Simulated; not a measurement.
Records of electronic-structure calculations.

```
A hypothetical structure for KBCl4
1.0
     6.33972   -0.32457   -0.22603
    -2.88626    5.90738    0.06706
    -2.97058   -2.02970    5.47971
K Cl B
1 4 1
Direct
  0.88547 0.48963 0.32867
  0.30610 0.95257 0.23429
  0.48794 0.89017 0.89196
  0.86776 0.98785 0.44053
  0.27146 0.48050 0.09010
  0.48147 0.82477 0.16345
# method: DFT, PBE, plane-wave PAW, files of the set soft_1, scalar-relativistic, no spin, cell and ions relaxed at zero pressure; PAW set soft_1 (and 1 further level or step)
# program: unnamed code
# settings of one run: cutoff 420 eV, 6×5×5 k-mesh, Fermi-Dirac occupations, smearing width 0.05 eV, PAW set soft 1
# cost: 2 runs, 44 s in all on 4 threads of AMD EPYC 9R45 (Zen 5), shared host (the runs of this entry)
# space group, relaxed: P1
# conventional cell: a = 6.352, b = 6.416, c = 6.555 Å; α = 119.2°, β = 117.8°, γ = 91.0°
# volume per atom: 32.62 Å³ (guess 31.53)
```

[Logs are printed without paths, hosts, clocks, repeated set-up lines and the standing remarks that a program may print on its own settings, such as how far it seeks lower states.]

[Hosts, paths, dates, database ids (printed as entryN), source tags and the programs' standing remarks are cut or masked in the printed files.]
